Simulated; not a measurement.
**How InF (model structure) absorbs and reflects light**

What colour and refractive index does InF (model structure) have at this level of theory? The cell was made here by substitution or stacking, whether or not such a phase is known. It was built so: All Cl replaced by F and Tl replaced by In in the Pm-3m structure of TlCl.

Program: an electronic-structure code. Level of theory: DFT, PBE, plane-wave PAW, default files, scalar-relativistic, independent-particle optical response without local fields. Results are calculated unless marked as measured.

## Step 1: Set-up

The structure is cubic, space group Pm-3m (No. 221). The conventional cell has a = 3.163 Å, b = 3.163 Å, c = 3.163 Å, α = 90.00°, β = 90.00°, γ = 90.00°. Nearest to In lie 8 F at 2.74 Å. Nearest to F lie 8 In at 2.74 Å. All Cl replaced by F and Tl replaced by In in the Pm-3m structure of TlCl. Farther neighbours and most contacts between anions are not listed.

## Step 2: Relaxation

The structure was built or cut out here, so it is relaxed before any spectrum is computed.

This step: DFT, PBE, plane-wave PAW, default files, scalar-relativistic, relaxation.

input.yaml

```yaml
crystal:
  lattice:
    - [3.16343806, 0.0, 0.0]
    - [0.0, 3.16343806, 0.0]
    - [0.0, 0.0, 3.16343806]
  atoms:
    - { symbol: In, position: [0.0, 0.0, 0.0] }
    - { symbol: F, position: [0.5, 0.5, 0.5] }
kpoints:
  mp_grid: { grid: [7, 7, 7] }
scf:
  occupations: { method: fermi_dirac, width: 0.05 }
hamiltonian:
  xc: pbe
  pseudopotentials: { kind: paw }
output:
  forces: true
  stress: true
relax:
  f_tol: 0.02
  max_steps: 50
  cell: {}
```

Run with:

```bash
$ dft run input.yaml --threads 4 --pin off --max-ram 8192MiB --backend cpu --events-out ev --progress --plain --runs-dir out
```

Numbers of over 12 decimals in the logs are rounded to 6 here.

The program printed:

```text
Engine: dft, x86_64-unknown-linux-gnu
Pseudopotentials: kind: paw
Pseudopotential: In, paw, valence charge 13, recommended cutoff 420 eV (normal), In.paw
Pseudopotential: F, paw, valence charge 7, recommended cutoff 420 eV (normal), F.paw
Functional definition: PBE
  parameter kappa = 0.804
  parameter beta = 0.066725
  exchange = pbe_x(kappa = kappa, mu = beta*pi^2/3)
  correlation = pbe_c(beta = beta)
Crystal: 2 atoms, lattice volume = 31.658 Å³
Basis set: ecut = 420 eV, 619 PW (Γ), exchange–correlation on 48×48×48 points (8 copies of the dense FFT grid, shifted against one another)
Bands: 14, of which v1, the nominal top of the filled ones, is band 10 counted from 1 (9 counted from 0)
Symmetry: 48 space group operations
Space group: Pm-3m (ITA 221), of the structure as read, at distance tolerance 3.2e-5 Å
k-points: 20 of 343
Non-local potential: In, projectors of the file, l = 0: 2, l = 1: 2, l = 2: 2, l = 3: 2
Non-local potential: F, projectors of the file, l = 0: 2, l = 1: 2, l = 2: 1
PAW form: soft (Blöchl's): semilocal exchange-correlation on the pseudo side does not see the compensation charge
PAW one-centre angular grid: In, 590 points (default); XC on 64 Gauss nodes
PAW one-centre angular grid: F, 110 points (default); XC on 64 Gauss nodes
Initial density: superposition of atomic densities (neutral atoms: chi_scale 0, normalization atom), corrected by the library's trained network
Initial wavefunctions: pseudopotential atomic-orbital guess
Functional: x = pbe(κ = 0.804, μ = 0.219515), c = pbe(β = 0.066725)
SCF iter   1: F=—  HF=-6406.164738 eV  |F-HF|=—  |Δ(HF+E_count)|=         —  Δρ=1.15e-3  dr2=3.51e-4  ethr=1.77e-3  ⟨swp⟩=5.8  Hψ=1500  notcnv=0
preconditioner: auto → none  [insulator: Δε(μ)=0.359 eV  Ē_g=18.169 eV  σ=0.050 eV  W_gap=0.95  n_scr=6 (ndim 8)  ℏωp=29.5 eV  f_vac=0.000  D(μ)=0.04/eV (n_scr^D=0)  ε∞_Penn≈3.6]
SCF iter   2: F=—  HF=-6406.164325 eV  |F-HF|=—  |Δ(HF+E_count)|=   4.12e-4  Δρ=7.63e-4  dr2=7.79e-5  ethr=1.76e-6  ⟨swp⟩=2.1  Hψ=582  notcnv=0
SCF iter   3: F=—  HF=-6406.164382 eV  |F-HF|=—  |Δ(HF+E_count)|=   5.64e-5  Δρ=2.87e-4  dr2=1.38e-5  ethr=3.89e-7  ⟨swp⟩=2.5  Hψ=421  notcnv=0
SCF iter   4: F=—  HF=-6406.164404 eV  |F-HF|=—  |Δ(HF+E_count)|=   2.26e-5  Δρ=3.01e-5  dr2=1.63e-7  ethr=6.90e-8  ⟨swp⟩=2.0  Hψ=367  notcnv=0
iter 5 did not close the SCF: its close was put off for the readings that it lacked (scf_convergence_deferred on its scf_iter line)
SCF iter   5: F=-6406.164404 eV  HF=-6406.164404 eV  |F-HF|=6.68e-10  |Δ(HF+E_count)|=   3.52e-8  Δρ=4.75e-6  dr2=3.56e-9  ethr=8.14e-10  ⟨swp⟩=2.0  Hψ=404  notcnv=0
SCF iter   6: F=-6406.164404 eV  HF=-6406.164404 eV  |F-HF|=6.46e-11  |Δ(HF+E_count)|=  6.21e-10  Δρ=5.74e-7  dr2=7.24e-11  ethr=1.78e-11  ⟨swp⟩=1.8  Hψ=891  notcnv=0
SCF 1 converged in 6 iterations: F = -6406.164404 eV  dr2 = 7.24e-11
  greatest PAW one-centre occupation: 0.985 electrons in one spin orbital (limit 2), on the In atom at site 0 (counted from 0), in its partial waves of l = 2
relax step   1: F+E_penalty+E_count = -6406.16440444 eV  Δ(F+E_penalty+E_count) = +0.000e0 eV  max|allowed force component| = 1.149e-29 eV/Å  Δτ_max = 0.0000 Å  P = +11.492 GPa  Ω = 31.658 Å³  (6 SCF iters, dr2 threshold 1.00e-7 eV, accepted)
Crystal: 2 atoms, lattice volume = 36.517 Å³
Basis set: ecut = 420 eV, 739 PW (Γ), exchange–correlation on 48×48×48 points (8 copies of the dense FFT grid, shifted against one another)
Initial density: handed on by an earlier stage of this run
Initial wavefunctions: those handed on with the density
iter 1 solved again at ethr=8.27e-4 eV; its pass at ethr=3.10e-3 eV (dr2=1.65e-1 eV) is discarded
SCF iter   1: F=—  HF=-6406.368642 eV  |F-HF|=—  |Δ(HF+E_count)|=         —  Δρ=1.79e-2  dr2=1.65e-1  ethr=8.27e-4  ⟨swp⟩=1.0  Hψ=2097  notcnv=0
preconditioner: auto → none  [insulator: Δε(μ)=0.592 eV  Ē_g=17.355 eV  σ=0.050 eV  W_gap=0.99  n_scr=6 (ndim 8)  ℏωp=27.5 eV  f_vac=0.000  D(μ)=0.00/eV (n_scr^D=0)  ε∞_Penn≈3.5]
SCF iter   2: F=—  HF=-6406.324502 eV  |F-HF|=—  |Δ(HF+E_count)|=   4.41e-2  Δρ=5.38e-3  dr2=1.56e-2  ethr=8.25e-4  ⟨swp⟩=2.3  Hψ=410  notcnv=0
SCF iter   3: F=—  HF=-6406.318502 eV  |F-HF|=—  |Δ(HF+E_count)|=   6.00e-3  Δρ=9.00e-4  dr2=4.19e-4  ethr=7.82e-5  ⟨swp⟩=1.9  Hψ=456  notcnv=0
SCF iter   4: F=—  HF=-6406.318345 eV  |F-HF|=—  |Δ(HF+E_count)|=   1.57e-4  Δρ=2.09e-4  dr2=1.16e-5  ethr=2.09e-6  ⟨swp⟩=2.8  Hψ=447  notcnv=0
SCF iter   5: F=—  HF=-6406.318285 eV  |F-HF|=—  |Δ(HF+E_count)|=   5.99e-5  Δρ=4.58e-5  dr2=4.88e-7  ethr=5.78e-8  ⟨swp⟩=2.0  Hψ=440  notcnv=0
SCF iter   6: F=-6406.318286 eV  HF=-6406.318286 eV  |F-HF|=1.70e-8  |Δ(HF+E_count)|=   6.20e-7  Δρ=1.18e-5  dr2=2.04e-8  ethr=1.00e-9  ⟨swp⟩=4.7  Hψ=889  notcnv=0
SCF 2 converged in 6 iterations: F = -6406.318286 eV  dr2 = 2.04e-8
  greatest PAW one-centre occupation: 0.984 electrons in one spin orbital (limit 2), on the In atom at site 0 (counted from 0), in its partial waves of l = 2
relax step   2: F+E_penalty+E_count = -6406.31828589 eV  Δ(F+E_penalty+E_count) = -1.539e-1 eV  max|allowed force component| = 2.136e-29 eV/Å  Δτ_max = 0.0000 Å  P = +0.588 GPa  Ω = 36.517 Å³  energy of the carried Pulay correction = -1.262e-2 eV  (6 SCF iters, dr2 threshold 2.00e-7 eV, accepted)
Crystal: 2 atoms, lattice volume = 36.822 Å³
iter 1 solved again at ethr=3.18e-6 eV; its pass at ethr=3.10e-3 eV (dr2=6.37e-4 eV) is discarded
SCF iter   1: F=—  HF=-6406.318412 eV  |F-HF|=—  |Δ(HF+E_count)|=         —  Δρ=1.09e-3  dr2=5.88e-4  ethr=3.18e-6  ⟨swp⟩=2.0  Hψ=1819  notcnv=0
preconditioner: auto → none  [insulator: Δε(μ)=0.745 eV  Ē_g=17.262 eV  σ=0.050 eV  W_gap=1.00  n_scr=6 (ndim 8)  ℏωp=27.4 eV  f_vac=0.000  D(μ)=0.00/eV (n_scr^D=0)  ε∞_Penn≈3.5]
SCF iter   2: F=—  HF=-6406.318264 eV  |F-HF|=—  |Δ(HF+E_count)|=   1.49e-4  Δρ=3.29e-4  dr2=5.88e-5  ethr=2.94e-6  ⟨swp⟩=1.6  Hψ=306  notcnv=0
SCF iter   3: F=—  HF=-6406.318195 eV  |F-HF|=—  |Δ(HF+E_count)|=   6.81e-5  Δρ=5.52e-5  dr2=1.20e-6  ethr=2.94e-7  ⟨swp⟩=1.6  Hψ=301  notcnv=0
iter 4 did not close the SCF: its close was put off for the readings that it lacked (scf_convergence_deferred on its scf_iter line)
SCF iter   4: F=-6406.318195 eV  HF=-6406.318195 eV  |F-HF|=1.14e-8  |Δ(HF+E_count)|=   3.67e-7  Δρ=9.07e-6  dr2=2.31e-8  ethr=5.99e-9  ⟨swp⟩=2.6  Hψ=437  notcnv=0
iter 5 did not close the SCF: its close was put off for the readings that it lacked (scf_convergence_deferred on its scf_iter line)
SCF iter   5: F=-6406.318195 eV  HF=-6406.318195 eV  |F-HF|=1.32e-9  |Δ(HF+E_count)|=   1.91e-9  Δρ=2.38e-6  dr2=1.02e-9  ethr=1.16e-10  ⟨swp⟩=2.0  Hψ=439  notcnv=0
SCF iter   6: F=-6406.318195 eV  HF=-6406.318195 eV  |F-HF|=6.37e-12  |Δ(HF+E_count)|=   1.51e-9  Δρ=1.57e-7  dr2=9.23e-12  ethr=5.12e-12  ⟨swp⟩=1.0  Hψ=728  notcnv=0
SCF 3 converged in 6 iterations: F = -6406.318195 eV  dr2 = 9.23e-12
relax step   3: F+E_penalty+E_count = -6406.31819509 eV  Δ(F+E_penalty+E_count) = +9.080e-5 eV  max|allowed force component| = 1.505e-29 eV/Å  Δτ_max = 0.0000 Å  P = +0.088 GPa  Ω = 36.822 Å³  energy of the carried Pulay correction = -1.335e-2 eV  (6 SCF iters, dr2 threshold 2.00e-7 eV, accepted)
[...]
relax step   4: F+E_penalty+E_count = -6406.31808119 eV  Δ(F+E_penalty+E_count) = +1.139e-4 eV  max|allowed force component| = 1.591e-29 eV/Å  Δτ_max = 0.0000 Å  P = +0.001 GPa  Ω = 36.876 Å³  energy of the carried Pulay correction = -1.348e-2 eV  (6 SCF iters, dr2 threshold 1.92e-8 eV, accepted)
[...]
relax step   5: F+E_penalty+E_count = -6406.35135766 eV  Δ(F+E_penalty+E_count) = -3.328e-2 eV  max|allowed force component| = 2.090e-29 eV/Å  Δτ_max = 0.0000 Å  P = +1.390 GPa  Ω = 36.876 Å³  stress off target by 1.39e0 GPa  SCF on the basis re-selected at this cell (its energy is not comparable with the rows above)  (6 SCF iters)
[...]
relax step   6: F+E_penalty+E_count = -6406.35377430 eV  Δ(F+E_penalty+E_count) = -2.417e-3 eV  max|allowed force component| = 2.321e-29 eV/Å  Δτ_max = 0.0000 Å  P = +0.367 GPa  Ω = 37.743 Å³  energy of the carried Pulay correction = -2.279e-3 eV  (6 SCF iters, dr2 threshold 2.00e-7 eV, accepted)
[...]
relax step   7: F+E_penalty+E_count = -6406.35303728 eV  Δ(F+E_penalty+E_count) = +7.370e-4 eV  max|allowed force component| = 4.273e-30 eV/Å  Δτ_max = 0.0000 Å  P = -0.034 GPa  Ω = 38.116 Å³  energy of the carried Pulay correction = -3.399e-3 eV  (6 SCF iters, dr2 threshold 2.00e-7 eV, accepted)
iter 1 solved again at ethr=2.43e-7 eV; its pass at ethr=3.10e-3 eV (dr2=4.86e-5 eV) is discarded
SCF iter   1: F=—  HF=-6406.356558 eV  |F-HF|=—  |Δ(HF+E_count)|=         —  Δρ=3.13e-4  dr2=5.73e-6  ethr=2.43e-7  ⟨swp⟩=2.6  Hψ=2202  notcnv=0
preconditioner: auto → none  [insulator: Δε(μ)=0.871 eV  Ē_g=17.071 eV  σ=0.050 eV  W_gap=1.00  n_scr=6 (ndim 8)  ℏωp=26.9 eV  f_vac=0.000  D(μ)=0.00/eV (n_scr^D=0)  ε∞_Penn≈3.5]
SCF iter   2: F=—  HF=-6406.356534 eV  |F-HF|=—  |Δ(HF+E_count)|=   2.45e-5  Δρ=1.27e-4  dr2=7.40e-7  ethr=2.87e-8  ⟨swp⟩=2.0  Hψ=475  notcnv=0
SCF iter   3: F=—  HF=-6406.356546 eV  |F-HF|=—  |Δ(HF+E_count)|=   1.25e-5  Δρ=2.53e-5  dr2=3.05e-8  ethr=3.70e-9  ⟨swp⟩=2.0  Hψ=475  notcnv=0
SCF iter   4: F=—  HF=-6406.356547 eV  |F-HF|=—  |Δ(HF+E_count)|=   2.35e-7  Δρ=1.99e-6  dr2=8.16e-10  ethr=1.53e-10  ⟨swp⟩=2.0  Hψ=480  notcnv=0
SCF iter   5: F=—  HF=-6406.356547 eV  |F-HF|=—  |Δ(HF+E_count)|=  4.55e-12  Δρ=5.07e-7  dr2=4.53e-11  ethr=4.08e-12  ⟨swp⟩=2.0  Hψ=429  notcnv=0
SCF iter   6: F=-6406.356547 eV  HF=-6406.356547 eV  |F-HF|=1.82e-12  |Δ(HF+E_count)|=  6.28e-11  Δρ=6.87e-8  dr2=7.36e-13  ethr=1.00e-12  ⟨swp⟩=5.8  Hψ=1059  notcnv=0
SCF 8 converged in 6 iterations: F = -6406.356547 eV  dr2 = 7.36e-13
relax step   8: F+E_penalty+E_count = -6406.35654667 eV  Δ(F+E_penalty+E_count) = -3.509e-3 eV  max|allowed force component| = 7.954e-30 eV/Å  Δτ_max = 0.0000 Å  P = -0.007 GPa  Ω = 38.116 Å³  stress off target by 6.57e-3 GPa  SCF on the basis re-selected at this cell (its energy is not comparable with the rows above)  (6 SCF iters)
basis re-selected at this cell: Δ(F+E_penalty+E_count) = -3.509e-3 eV, ΔP = +0.028 GPa vs the last step (what re-selecting the basis moved, of the pressure what is left beyond the Pulay correction that the steps carried, after the strain that the cell walked since its last selection, with what the two solves' SCF thresholds leave and, on support functions, any second-order correction that the steps lacked; it is no m [...]
SCF converged after 6 iterations
Free energy (F): -6406.356547 eV
Harris-Foulkes:  -6406.356547 eV  (|F-HF|=1.82e-12)
Internal energy: -6406.356540 eV  (E = F + TS)
E sigma→0 (E₀):  -6406.356543 eV
Entropy (-TS):   -0.000006 eV (-0.003 meV/atom)
Fermi energy:    7.307433 eV
--- Per-component energies (eV) ---
  E_band       = -70.921306
  E_kinetic    = 443.925906
  E_local      = -1625.144608  (includes V_loc(G=0)·N_el)
  E_nonlocal   = 439.290901
  E_hartree    = 616.249285
  E_xc         = -296.053009
  E_vxc        = -202.119705  (∫ρ·V_xc dr)
  E_paw        = -4349.117573  (= ΣΔE_a)
  E_vpaw       = -359.374447  (= ΣTr[D̂ρ^β])
  E_aug_tail   = 0.002070  (compensation charges beyond the density's cutoff)
  E_ewald      = -1635.509513
  E_smearing   = -0.000006  (= −TS)
  E_closure    = -0.000000  (closes the sum)
  Σ components = -6406.356547   (vs F -6406.356547, Δ=0.00e0)
--- Forces (eV/Å), atoms counted from 1 ---
  atom   1  In    -0.00000000    -0.00000000    -0.00000000
  atom   2  F     -0.00000000     0.00000000     0.00000000
  max |Σ_I F_I| component: 1.77e-29 eV/Å
--- Stress (GPa, compression-positive) ---
       -0.006573      -0.000000       0.000000
       -0.000000      -0.006573       0.000000
        0.000000       0.000000      -0.006573
  P = ⅓ Tr σ = -0.0066 GPa (-0.066 kbar)
--- Relaxed structure (6 steps of the walk, 6 accepted, 2 SCFs on fresh bases) ---
  F+E_penalty+E_count = -6406.35654667 eV   max|allowed force component| = 7.954e-30 eV/Å   (the final SCF, on the basis selected at the relaxed cell)
  cell:  # Å, volume = 38.1162 Å³
    - [3.365400, 0, 0]
    - [0, 3.365400, 0]
    - [0, 0, 3.365400]
  atoms:
    - { symbol: In, position: [0, 0, 0] }
    - { symbol: F, position: [0.500000, 0.500000, 0.500000] }
```

Wall time 1.4 s (4 threads of Intel Xeon 6975P-C (Granite Rapids), shared host); peak memory 0.36 GiB.

Relaxation path:

```
step  energy less that of the first step (eV)  largest force component (eV/Å)  pressure (GPa)  volume (Å³)
   1                                   0.0000                          0.0000           11.49        31.66
   2                                  -0.1539                          0.0000            0.59        36.52
   3                                  -0.1538                          0.0000            0.09        36.82
   4                                  -0.1537                          0.0000            0.00        36.88
  5*                                  -0.1870                          0.0000            1.39        36.88
   6                                  -0.1894                          0.0000            0.37        37.74
   7                                  -0.1886                          0.0000           -0.03        38.12
  8*                                  -0.1921                          0.0000           -0.01        38.12
```

Relaxation steps marked * repeat the geometry before them on a plane-wave basis chosen anew for their cell, so energy and pressure can jump there.

The run keeps the 48 symmetry operations that it works with, so distortions that break them were not tested.

```
conventional cell, symmetrised  before  after   change
                         a (Å)   3.163  3.365   +6.4 %
                         b (Å)   3.163  3.365   +6.4 %
                         c (Å)   3.163  3.365   +6.4 %
              volume (Å³/atom)   15.83  19.06  +20.4 %
```

Final coordinates:

```
In F
1.0
     3.36540    0.00000    0.00000
     0.00000    3.36540    0.00000
     0.00000    0.00000    3.36540
In F
1 1
Direct
  0.00000 0.00000 0.00000
  0.50000 0.50000 0.50000
```

The relaxation ends with a pressure of -0.01 GPa.

(Continued in part 2 of 2.)

[Logs are printed without paths, hosts, clocks, repeated set-up lines and the standing remarks that a program may print on its own settings, such as how far it seeks lower states.]

[Hosts, paths, dates, database ids (printed as entryN), source tags and the programs' standing remarks are cut or masked in the printed files.]
